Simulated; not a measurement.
**2H-TaS2 monolayer in a perpendicular field**

What dipole does a perpendicular field induce in the 2H-TaS2 monolayer? A positive field points along +c.

Main program and level: unnamed code; plane-wave DFT, PBE-D3(BJ), built-in PAW.

## 1. Starting point

The cell holds 3 atoms: 2 S and 1 Ta. Cell: a = 3.340 Å, b = 3.340 Å, c = 37.988 Å, α = 90.0°, β = 90.0°, γ = 120.0°. Vacuum lies along c.

## 2. Relaxation

The starting cell is a guess, so the in-plane lattice and the atoms are relaxed first, with the slab cut off from its images along the normal.

input.yaml reads:

```yaml
crystal:
  lattice:
    - [3.34, 0.0, 0.0]
    - [-1.67, 2.8925248486, 0.0]
    - [0.0, 0.0, 37.9879602423]
  atoms:
    - { symbol: S, position: [0.3333333333, 0.6666666667, 0.4540912408] }
    - { symbol: Ta, position: [0.0, 0.0, 0.5], spin: 1.0 }
    - { symbol: S, position: [0.3333333333, 0.6666666667, 0.5459087592] }
  periodic: [true, true, false]
magnetization:
  spin_polarized: true
kpoints:
  mp_grid: { grid: [12, 12, 1] }
hamiltonian:
  xc: pbe
  dispersion: d3bj
scf:
  occupations: { method: fermi_dirac, width: 0.05 }
  convergence: { dr2_threshold: 1.0e-09 }
relax:
  f_tol: 0.004
  max_steps: 90
  cell: {}
output:
  write_potential: true
  write_density: true
  volumetric_format: npy
```

Run with:

```sh
> dft run input.yaml --threads 2 --pin off --max-ram 3072MiB --backend cpu --events-out ev --progress --plain --runs-dir out
```

Numbers of over 12 decimals in the logs are rounded to 6 here.

Output:

```text
Warning: relax.cell: scf.convergence.dr2_threshold = 1e-9 eV is looser than the 1.64903054702e-10 eV advised for a relaxation that steers and ends on the stress (1e-10 eV for each atom of the cell: 3, times the square of relax.cell.stress_2d_tol = 0.05 N/m over 13.5 Å (the atoms' height at the walk's start and 5 Å past either face), 3.707e-2 GPa, over a crystal's default 0.05). What an SCF threshold leaves in a stress goes as its square root, and in the free energy as the threshold itself, and one threshold admits the most on a small cell: [figures from the program's tests cut] Set scf.convergence.dr2_threshold to 1.64903054702e-10 eV or tighter. [rest of the remark cut]
Engine: dft, x86_64-unknown-linux-gnu
Pseudopotentials: kind: paw
Pseudopotential: S, paw, valence charge 6, recommended cutoff 420 eV (normal), S.paw
Pseudopotential: Ta, paw, valence charge 13, recommended cutoff 420 eV (normal), Ta.paw
Functional definition: PBE
  parameter kappa = 0.804
  parameter beta = 0.066725
  exchange = pbe_x(kappa = kappa, mu = beta*pi^2/3)
  correlation = pbe_c(beta = beta)
Crystal: 3 atoms, lattice volume = 367.003 Å³
Basis set: ecut = 420 eV, 7291 PW (Γ), exchange–correlation on 48×48×512 points (8 copies of the dense FFT grid, shifted against one another)
Bands: 17, of which v1, the nominal top of the filled ones, is band 13 counted from 1 (12 counted from 0)
Symmetry: 12 space group operations
Space group: P-6m2 (ITA 187), of the structure as read, at distance tolerance 7.2e-5 Å
Magnetic group: BNS 187.209 (UNI 1439), of the structure as read, at distance tolerance 7.2e-5 Å
k-points: 19 of 144 (time reversal used)
Non-local potential: S, projectors of the file, l = 0: 2, l = 1: 2, l = 2: 2
Non-local potential: Ta, projectors of the file, l = 0: 3, l = 1: 2, l = 2: 2, l = 3: 1
PAW form: soft (Blöchl's): semilocal exchange-correlation on the pseudo side does not see the compensation charge
PAW one-centre angular grid: S, 110 points (default); XC on 64 Gauss nodes
PAW one-centre angular grid: Ta, 590 points (default); XC on 64 Gauss nodes
Initial density: superposition of atomic densities (neutral atoms: chi_scale 0, normalization atom)
Starting moments: Σ|m| = 1 μB on 1 of 3 sites
Initial wavefunctions: pseudopotential atomic-orbital guess
Functional: x = pbe(κ = 0.804, μ = 0.219515), c = pbe(β = 0.066725)
SCF iter   1: F=—  HF=-11740.406547 eV  |F-HF|=—  |Δ(HF+E_count)|=         —  Δρ=1.08e-2 (↑1.08e-2 ↓8.95e-3)  dr2=2.05e0  dr2_m=3.11e-2  M=0.678 μB ∫|m|=0.759 μB  β_m=0.30  ethr=3.10e-3  ⟨swp⟩=15.6  Hψ=6336  notcnv=0
Mixer restart at iter 1: flushing history
preconditioner: auto → LDOS  [metal: Δε(μ)=0.045 eV  Ē_g=8.445 eV  σ=0.050 eV  W_gap=0.22  n_scr=20 (ndim 8)  ℏωp=8.0 eV  f_vac=0.796  D(μ)=1.62/eV (n_scr^D=10)]
spin=Collinear: LDOS preconditioning applied to the charge; magnetization (m = ρ↑ − ρ↓) channel mixes plain (no charge-response kernel on spin).
SCF iter   2: F=—  HF=-11740.015501 eV  |F-HF|=—  |Δ(HF+E_count)|=   3.91e-1  Δρ=7.04e-3 (↑7.04e-3 ↓5.77e-3)  dr2=7.66e-1  dr2_m=1.57e-2  M=0.674 μB ∫|m|=0.743 μB  β_m=0.49  ethr=3.10e-3  ⟨swp⟩=3.3  Hψ=1487  notcnv=0
SCF iter   3: F=—  HF=-11739.863827 eV  |F-HF|=—  |Δ(HF+E_count)|=   1.52e-1  Δρ=2.09e-3 (↑2.09e-3 ↓2.00e-3)  dr2=3.34e-2  dr2_m=2.13e-3  M=0.638 μB ∫|m|=0.686 μB  β_m=0.63  ethr=3.06e-3  ⟨swp⟩=4.0  Hψ=1625  notcnv=0
SCF iter   4: F=—  HF=-11739.880594 eV  |F-HF|=—  |Δ(HF+E_count)|=         —  Δρ=1.09e-3 (↑1.09e-3 ↓8.07e-4)  dr2=1.35e-3  dr2_m=2.65e-3  M=0.533 μB ∫|m|=0.561 μB  β_m=0.63  ethr=1.34e-4  ⟨swp⟩=2.8  Hψ=1441  notcnv=0
SCF iter   5: F=—  HF=-11739.882225 eV  |F-HF|=—  |Δ(HF+E_count)|=   1.63e-3  Δρ=5.89e-4 (↑5.89e-4 ↓5.71e-4)  dr2=1.45e-4  dr2_m=1.07e-3  M=0.498 μB ∫|m|=0.519 μB  β_m=0.81  ethr=5.39e-6  ⟨swp⟩=3.5  Hψ=1475  notcnv=0
SCF iter   6: F=—  HF=-11739.884164 eV  |F-HF|=—  |Δ(HF+E_count)|=   1.94e-3  Δρ=3.24e-4 (↑3.02e-4 ↓3.24e-4)  dr2=2.22e-5  dr2_m=3.25e-4  M=0.412 μB ∫|m|=0.425 μB  β_m=0.91  ethr=5.80e-7  ⟨swp⟩=4.1  Hψ=1682  notcnv=0
SCF iter   7: F=—  HF=-11739.885715 eV  |F-HF|=—  |Δ(HF+E_count)|=   1.55e-3  Δρ=2.01e-4 (↑1.93e-4 ↓2.01e-4)  dr2=1.51e-5  dr2_m=1.26e-4  M=0.301 μB ∫|m|=0.309 μB  β_m=0.65  ethr=8.87e-8  ⟨swp⟩=5.3  Hψ=2260  notcnv=0
SCF iter   8: F=—  HF=-11739.886719 eV  |F-HF|=—  |Δ(HF+E_count)|=   1.00e-3  Δρ=1.29e-4 (↑1.20e-4 ↓1.29e-4)  dr2=7.26e-6  dr2_m=4.93e-5  M=0.194 μB ∫|m|=0.199 μB  β_m=0.59  ethr=6.03e-8  ⟨swp⟩=5.1  Hψ=2088  notcnv=0
SCF iter   9: F=—  HF=-11739.887300 eV  |F-HF|=—  |Δ(HF+E_count)|=   5.81e-4  Δρ=6.00e-5 (↑5.83e-5 ↓6.00e-5)  dr2=2.86e-6  dr2_m=1.09e-5  M=0.084 μB ∫|m|=0.087 μB  β_m=0.89  ethr=2.90e-8  ⟨swp⟩=5.2  Hψ=2188  notcnv=0
SCF iter  10: F=—  HF=-11739.887437 eV  |F-HF|=—  |Δ(HF+E_count)|=   1.37e-4  Δρ=2.57e-5 (↑2.07e-5 ↓2.57e-5)  dr2=7.65e-6  dr2_m=1.16e-6  M=0.003 μB ∫|m|=0.003 μB  β_m=0.95  ethr=1.14e-8  ⟨swp⟩=5.6  Hψ=2242  notcnv=0
SCF iter  11: F=—  HF=-11739.887439 eV  |F-HF|=—  |Δ(HF+E_count)|=   1.28e-6  Δρ=8.11e-6 (↑8.11e-6 ↓6.18e-6)  dr2=8.25e-7  dr2_m=6.21e-8  M=-0.001 μB ∫|m|=0.001 μB  β_m=0.91  ethr=1.14e-8  ⟨swp⟩=3.0  Hψ=1414  notcnv=0
SCF iter  12: F=—  HF=-11739.887440 eV  |F-HF|=—  |Δ(HF+E_count)|=   1.24e-6  Δρ=4.28e-6 (↑4.28e-6 ↓3.13e-6)  dr2=5.65e-8  dr2_m=3.16e-8  M=-0.001 μB ∫|m|=0.001 μB  β_m=0.89  ethr=3.30e-9  ⟨swp⟩=3.0  Hψ=1231  notcnv=0
SCF iter  13: F=—  HF=-11739.887440 eV  |F-HF|=—  |Δ(HF+E_count)|=   2.31e-7  Δρ=1.10e-6 (↑9.90e-7 ↓1.10e-6)  dr2=2.43e-8  dr2_m=1.28e-9  M=0.001 μB ∫|m|=0.001 μB  β_m=0.85  ethr=2.26e-10  ⟨swp⟩=4.1  Hψ=1647  notcnv=0
SCF iter  14: F=—  HF=-11739.887440 eV  |F-HF|=—  |Δ(HF+E_count)|=   4.84e-8  Δρ=4.02e-7 (↑4.02e-7 ↓3.56e-7)  dr2=3.60e-10  dr2_m=3.46e-10  M=0.001 μB ∫|m|=0.001 μB  β_m=0.92  ethr=9.71e-11  ⟨swp⟩=2.9  Hψ=1162  notcnv=0
SCF iter  15: F=—  HF=-11739.887440 eV  |F-HF|=—  |Δ(HF+E_count)|=   1.60e-8  Δρ=1.47e-7 (↑9.68e-8 ↓1.47e-7)  dr2=6.17e-10  dr2_m=5.94e-12  M=-0.000 μB ∫|m|=0.000 μB  β_m=0.93  ethr=1.44e-12  ⟨swp⟩=5.2  Hψ=2173  notcnv=0
SCF iter  16: F=-11739.887440 eV  HF=-11739.887440 eV  |F-HF|=1.29e-9  |Δ(HF+E_count)|=   1.79e-9  Δρ=4.13e-8 (↑4.13e-8 ↓2.60e-8)  dr2=1.65e-11  dr2_m=1.67e-12  M=0.000 μB ∫|m|=0.000 μB  ethr=1.44e-12  ⟨swp⟩=8.8  Hψ=4851  notcnv=0
[...]
SCF iter   8: F=—  HF=-11740.423592 eV  |F-HF|=—  |Δ(HF+E_count)|=   5.35e-8  Δρ=4.94e-7 (↑4.75e-7 ↓4.94e-7)  dr2=1.71e-9  dr2_m=2.48e-10  M=0.000 μB ∫|m|=0.000 μB  β_m=0.99  ethr=1.88e-11  ⟨swp⟩=3.9  Hψ=1524  notcnv=0
SCF iter   9: F=-11740.423592 eV  HF=-11740.423592 eV  |F-HF|=5.91e-9  |Δ(HF+E_count)|=   2.89e-8  Δρ=1.51e-7 (↑1.51e-7 ↓1.31e-7)  dr2=6.97e-10  dr2_m=1.33e-12  M=0.000 μB ∫|m|=0.000 μB  ethr=4.00e-12  ⟨swp⟩=12.6  Hψ=5144  notcnv=0
the starting moments were not kept: the SCF closed with an absolute magnetisation of 9.5e-6 μB, where they sum to 1 μB in size (1 site). That is at most 0.1 of that sum. Measured as dr2_m measures the in/out step, that magnetisation stands 1.2e-11 eV from none, at or under the dr2_threshold of 1.0e-9 eV: it is no larger than a step whose dr2_m would equal this threshold.
SCF 3 converged in 9 iterations: F = -11740.423592 eV  dr2 = 6.97e-10
relax step   3: F+E_penalty+E_count = -11740.42359187 eV  Δ(F+E_penalty+E_count) = -7.366e-3 eV  max|allowed force component| = 5.301e-2 eV/Å  Δτ_max = 0.0242 Å  P = -0.153 N/m  Ω = 361.129 Å³  energy of the carried Pulay correction = +1.251e-4 eV  fix = [c, alpha, beta]  reactions: c -0.000 N/m  (9 SCF iters, accepted)
[...]
relax step   4: F+E_penalty+E_count = -11740.42376975 eV  Δ(F+E_penalty+E_count) = -1.779e-4 eV  max|allowed force component| = 8.487e-4 eV/Å  Δτ_max = 0.0026 Å  P = +0.012 N/m  Ω = 360.819 Å³  energy of the carried Pulay correction = +1.318e-4 eV  fix = [c, alpha, beta]  reactions: c +0.000 N/m  (8 SCF iters, accepted)
Initial wavefunctions: pseudopotential atomic-orbital guess (no wavefunctions were taken with the density)
iter 1 solved again at ethr=1.69e-7 eV; its pass at ethr=3.10e-3 eV (dr2=4.23e-5 eV) is discarded
SCF iter   1: F=—  HF=-11740.423631 eV  |F-HF|=—  |Δ(HF+E_count)|=         —  Δρ=3.76e-6 (↑3.76e-6 ↓3.74e-6)  dr2=2.34e-8  dr2_m=3.22e-11  M=0.000 μB ∫|m|=0.000 μB  β_m=0.65  ethr=1.69e-7  ⟨swp⟩=6.7  Hψ=9924  notcnv=0
eigensolver tolerance schedule: the retry pair's looser diagonalisation over-reported the residual by 1812.53 of it (diagonalisation noise at 0.11 of the residual, at the tolerance the schedule requests for it); recorded, not acted on — ethr = c·dr2/N_el stays at c = 1.0e-1
preconditioner: auto → LDOS  [metal: Δε(μ)=0.061 eV  Ē_g=8.722 eV  σ=0.050 eV  W_gap=0.28  n_scr=18 (ndim 8)  ℏωp=8.1 eV  f_vac=0.811  D(μ)=2.25/eV (n_scr^D=12)]
spin=Collinear: LDOS preconditioning applied to the charge; magnetization (m = ρ↑ − ρ↓) channel mixes plain (no charge-response kernel on spin).
SCF iter   2: F=—  HF=-11740.423635 eV  |F-HF|=—  |Δ(HF+E_count)|=   4.33e-6  Δρ=1.34e-6 (↑1.34e-6 ↓1.32e-6)  dr2=3.55e-9  dr2_m=2.70e-11  M=0.000 μB ∫|m|=0.000 μB  β_m=0.61  ethr=9.34e-11  ⟨swp⟩=4.6  Hψ=1972  notcnv=0
SCF iter   3: F=—  HF=-11740.423635 eV  |F-HF|=—  |Δ(HF+E_count)|=   4.52e-9  Δρ=2.31e-7 (↑2.29e-7 ↓2.31e-7)  dr2=2.57e-10  dr2_m=1.44e-11  M=0.000 μB ∫|m|=0.000 μB  β_m=0.59  ethr=1.42e-11  ⟨swp⟩=3.8  Hψ=1450  notcnv=0
SCF iter   4: F=-11740.423635 eV  HF=-11740.423635 eV  |F-HF|=1.29e-9  |Δ(HF+E_count)|=   2.43e-9  Δρ=7.78e-8 (↑5.95e-8 ↓7.78e-8)  dr2=1.27e-11  dr2_m=6.97e-12  M=0.000 μB ∫|m|=0.000 μB  ethr=1.03e-12  ⟨swp⟩=11.2  Hψ=5398  notcnv=0
the starting moments were not kept: the SCF closed with an absolute magnetisation of 3.2e-5 μB, where they sum to 1 μB in size (1 site). That is at most 0.1 of that sum. Measured as dr2_m measures the in/out step, that magnetisation stands 1.3e-10 eV from none, at or under the dr2_threshold of 1.0e-9 eV: it is no larger than a step whose dr2_m would equal this threshold.
SCF 5 converged in 4 iterations: F = -11740.423635 eV  dr2 = 1.27e-11
relax step   5: F+E_penalty+E_count = -11740.42363504 eV  Δ(F+E_penalty+E_count) = +1.347e-4 eV  max|allowed force component| = 8.845e-4 eV/Å  Δτ_max = 0.0000 Å  P = +0.011 N/m  Ω = 360.819 Å³  fix = [c, alpha, beta]  reactions: c +0.000 N/m  stress off target by 1.12e-2 N/m on what of the cell is left free  SCF on the basis re-selected at this cell (its energy is not comparable with the rows above)  (4 SCF iters)
basis re-selected at this cell: Δ(F+E_penalty+E_count) = +1.347e-4 eV, ΔP = -0.000 N/m vs the last step (what re-selecting the basis moved, of the pressure what is left beyond the Pulay correction that the steps carried, after the strain that the cell walked since its last selection, with what the two solves' SCF thresholds leave and, on support functions, any second-order correction that the steps lacked; it is no m [...]
WARN: The input density's exchange-correlation potential varies sharply where the density is thin. Do not read a vacuum level from v_tot or v_xc, or from such a field of the output density. On a cell that repeats whose density bears no net charge and no dipole along the vacuum's axis use v_es (v_loc + v_h of the components); under efield.dipole_correction with no amplitude use v_es + v_field, which holds any external [...]
SCF converged after 4 iterations
Magnetization: 0.0000 μB (12.5000 up, 12.5000 down)
Absolute magnetization: 0.0000 μB (∫|ρ↑−ρ↓|, with the PAW one-centre terms)
Spin contamination: 0.0000 ħ² per cell (⟨S²⟩ above its minimum at these occupations)
Per-site moments (μB) at R_I (Å): [(1.0155512195737115e-6, 1.019771), (1.3568835266454002e-5, 1.019771), (1.0155512195706576e-6, 1.019771)]
Free energy (F): -11740.423635 eV
Harris-Foulkes:  -11740.423635 eV  (|F-HF|=1.29e-9)
Internal energy: -11740.404901 eV  (E = F + TS)
E sigma→0 (E₀):  -11740.414268 eV
Entropy (-TS):   -0.018734 eV (-6.245 meV/atom)
Fermi energy:    -5.907162 eV
--- Per-component energies (eV) ---
  E_band       = -577.953356
  E_kinetic    = 580.393817
  E_local      = -49232.678239  (includes V_loc(G=0)·N_el)
  E_nonlocal   = 71.156647
  E_hartree    = 24252.923282
  E_xc         = -413.217670
  E_vxc        = -379.593950  (∫ρ·V_xc dr)
  E_paw        = -9597.271695  (= ΣΔE_a)
  E_vpaw       = -123.078292  (= ΣTr[D̂ρ^β])
  E_aug_tail   = 0.000155  (compensation charges beyond the density's cutoff)
  E_ewald      = 22599.153926
  E_disp       = -0.865124  (pairwise vdW)
  E_smearing   = -0.018734  (= −TS)
  E_closure    = -0.000000  (closes the sum)
  Σ components = -11740.423635   (vs F -11740.423635, Δ=0.00e0)
--- Forces (eV/Å), atoms counted from 1 ---
  atom   1  S     -0.00000000    -0.00000000    -0.00088455
  atom   2  Ta     0.00000000    -0.00000000     0.00000000
  atom   3  S     -0.00000000    -0.00000000     0.00088455
  max |Σ_I F_I| component: 1.16e-16 eV/Å
--- 2D stress c σ (N/m, compression-positive) ---
        0.011207       0.000000       0.000000
        0.000000       0.011207       0.000000
        0.000000       0.000000       0.000000
  P = ½ c Tr σ = 0.0112 N/m
--- Band table (eV; the first three rows and the last of 38) ---
  k-point 0 ↑: bands = [... 9 lower, -7.4994, -7.1658, -7.1658, -4.9246, -2.5972, -2.5972, -2.5233, -2.5233]
  k-point 1 ↑: bands = [... 9 lower, -7.8772, -7.3273, -6.9969, -5.0171, -2.7065, -2.6511, -2.5874, -2.3847]
  k-point 2 ↑: bands = [... 9 lower, -7.9721, -7.7075, -7.0003, -5.3645, -2.9062, -2.7093, -2.5734, -1.8812]
  k-point 18 ↓: bands = [... 9 lower, -9.3744, -8.6504, -7.7079, -5.2046, -3.4521, -1.6678, -1.1178, 0.0628]
  the weakly bound empty levels are not read free of the cell's end (no_gap_told)
--- Relaxed structure (4 steps of the walk, 4 accepted, 1 SCFs on fresh bases) ---
  F+E_penalty+E_count = -11740.42363504 eV   max|allowed force component| = 8.845e-4 eV/Å   (the final SCF, on the basis selected at the relaxed cell)
  cell:  # Å, volume = 360.8187 Å³
    - [3.311740, 0.0, 0.0]
    - [-1.655870, 2.868051, 0.0]
    - [0.0, 0.0, 37.9879602423]
  atoms:
    - { symbol: S, position: [0.333333, 0.666667, 0.458748] }
    - { symbol: Ta, position: [0, -2.8783559898885975e-17, 0.5] }
    - { symbol: S, position: [0.333333, 0.666667, 0.541252] }
```

The job ended after 80 s (2 threads of Intel Xeon Platinum 8488C (Sapphire Rapids), shared host; peak memory 0.72 GiB).

The steps of the relaxation:

```
step  energy less that of the first step (eV)  largest force component (eV/Å)  volume (Å³)
   1                                   0.0000                          2.6485       367.00
   2                                  -0.5288                          0.2834       364.94
   3                                  -0.5362                          0.0530       361.13
   4                                  -0.5363                          0.0008       360.82
  5*                                  -0.5362                          0.0009       360.82
```

Relaxation steps marked * repeat the geometry before them on a plane-wave basis chosen anew for their cell, so energy and pressure can jump there.

Forces are held to the 12 operations that the run works with; a distortion that breaks them can't arise in this run.

```
cell as run  before  after  change
      a (Å)   3.340  3.312  -0.8 %
      b (Å)   3.340  3.312  -0.8 %
```

The atoms that moved most (Å, along periodic axes as changes of fractional coordinates times the final cell, across vacuum about the mean position):

```
atom     dx     dy      dz  length
  S1  0.000  0.000   0.177   0.177
  S3  0.000  0.000  -0.177   0.177
```

Final coordinates:

```xyz
3
Lattice="3.3117 0.0000 0.0000 -1.6559 2.8681 0.0000 0.0000 0.0000 37.9880" Properties=species:S:1:pos:R:3
S     0.0000    1.9120   17.4269
Ta    0.0000    0.0000   18.9940
S     0.0000    1.9120   20.5611
```

Numbers from this step:

- energy at zero smearing: -11740.4143 eV

The lattice constant a goes from 3.340 to 3.312 Å.

(Part 1 of 2 ends here.)

[Logs are printed without paths, hosts, clocks, repeated set-up lines and the standing remarks that a program may print on its own settings, such as how far it seeks lower states.]

[Hosts, paths, dates, database ids (printed as entryN), source tags and the programs' standing remarks are cut or masked in the printed files.]

[Maps of the electrostatic potential energy from the program leave out the sawtooth potential of an applied field or a dipole correction, so their vacuum need not be flat; planar profiles and work functions include it.]
